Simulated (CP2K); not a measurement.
Two runs for the C K edge of propionitrile. Run A: CP2K XAS_TDP, all-electron GAPW, PBEh(45%), aug-cc-pVDZ, TDA, no relativity. Run B differs in one setting.

First lines with a strength over 0.0015. A:

```csv
atom,energy (eV),states,"strength, one atom"
C1 (bonded to C and 3 H),283.98,1,0.0036
,284.79,1,0.0238
,284.93,2,0.0314
,285.39,1,0.0033
,285.45,1,0.0157
C2 (bonded to 2 C and 2 H),284.75,1,0.0082
,285.13,1,0.0150
,286.22,1,0.0086
,286.25,1,0.0106
,286.65,1,0.0039
C3 (bonded to C and N),282.55,1,0.0555
,282.58,1,0.0564
,286.13,1,0.0017
,287.16,1,0.0033
,287.21,1,0.0015
```

B:

```csv
atom,energy (eV),states,"strength, one atom"
C1 (bonded to C and 3 H),290.38,1,0.0035
,291.19,1,0.0232
,291.33,2,0.0307
,291.79,1,0.0032
,291.85,1,0.0153
C2 (bonded to 2 C and 2 H),291.01,1,0.0080
,291.39,1,0.0146
,292.48,1,0.0084
,292.51,1,0.0104
,292.91,1,0.0038
C3 (bonded to C and N),289.24,1,0.0542
,289.28,1,0.0551
,292.83,1,0.0017
,293.85,1,0.0032
,294.00,1,0.0016
```

Question: Which was it: GW2X switched on, the basis, scalar relativity switched on, the functional?

GW2X switched on. GW2X shifts an atom's lines together and keeps their spacings. Against PBEh(45%) in aug-cc-pVDZ, the leading lines move by +6.40 eV (C1, to 291.19), +6.26 eV (C2, to 291.01) and +6.69 eV (C3, to 289.24).

Wall times of the underlying runs (CP2K, core-level spectrum, PBEh(45%), all-electron, C3H5N, 9 atoms, basis aug-cc-pVDZ): 2 runs, 23 to 62 s each, on 2 threads of Arm Neoverse V1, shared host.

[Banner, clock and machine lines of the logs are left out without a mark of their own.]

[Logs are printed without paths, hosts, clocks, repeated set-up lines and the standing remarks that a program may print on its own settings, such as how far it seeks lower states.]

[Hosts, paths, dates, database ids (printed as entryN), source tags and the programs' standing remarks are cut or masked in the printed files.]
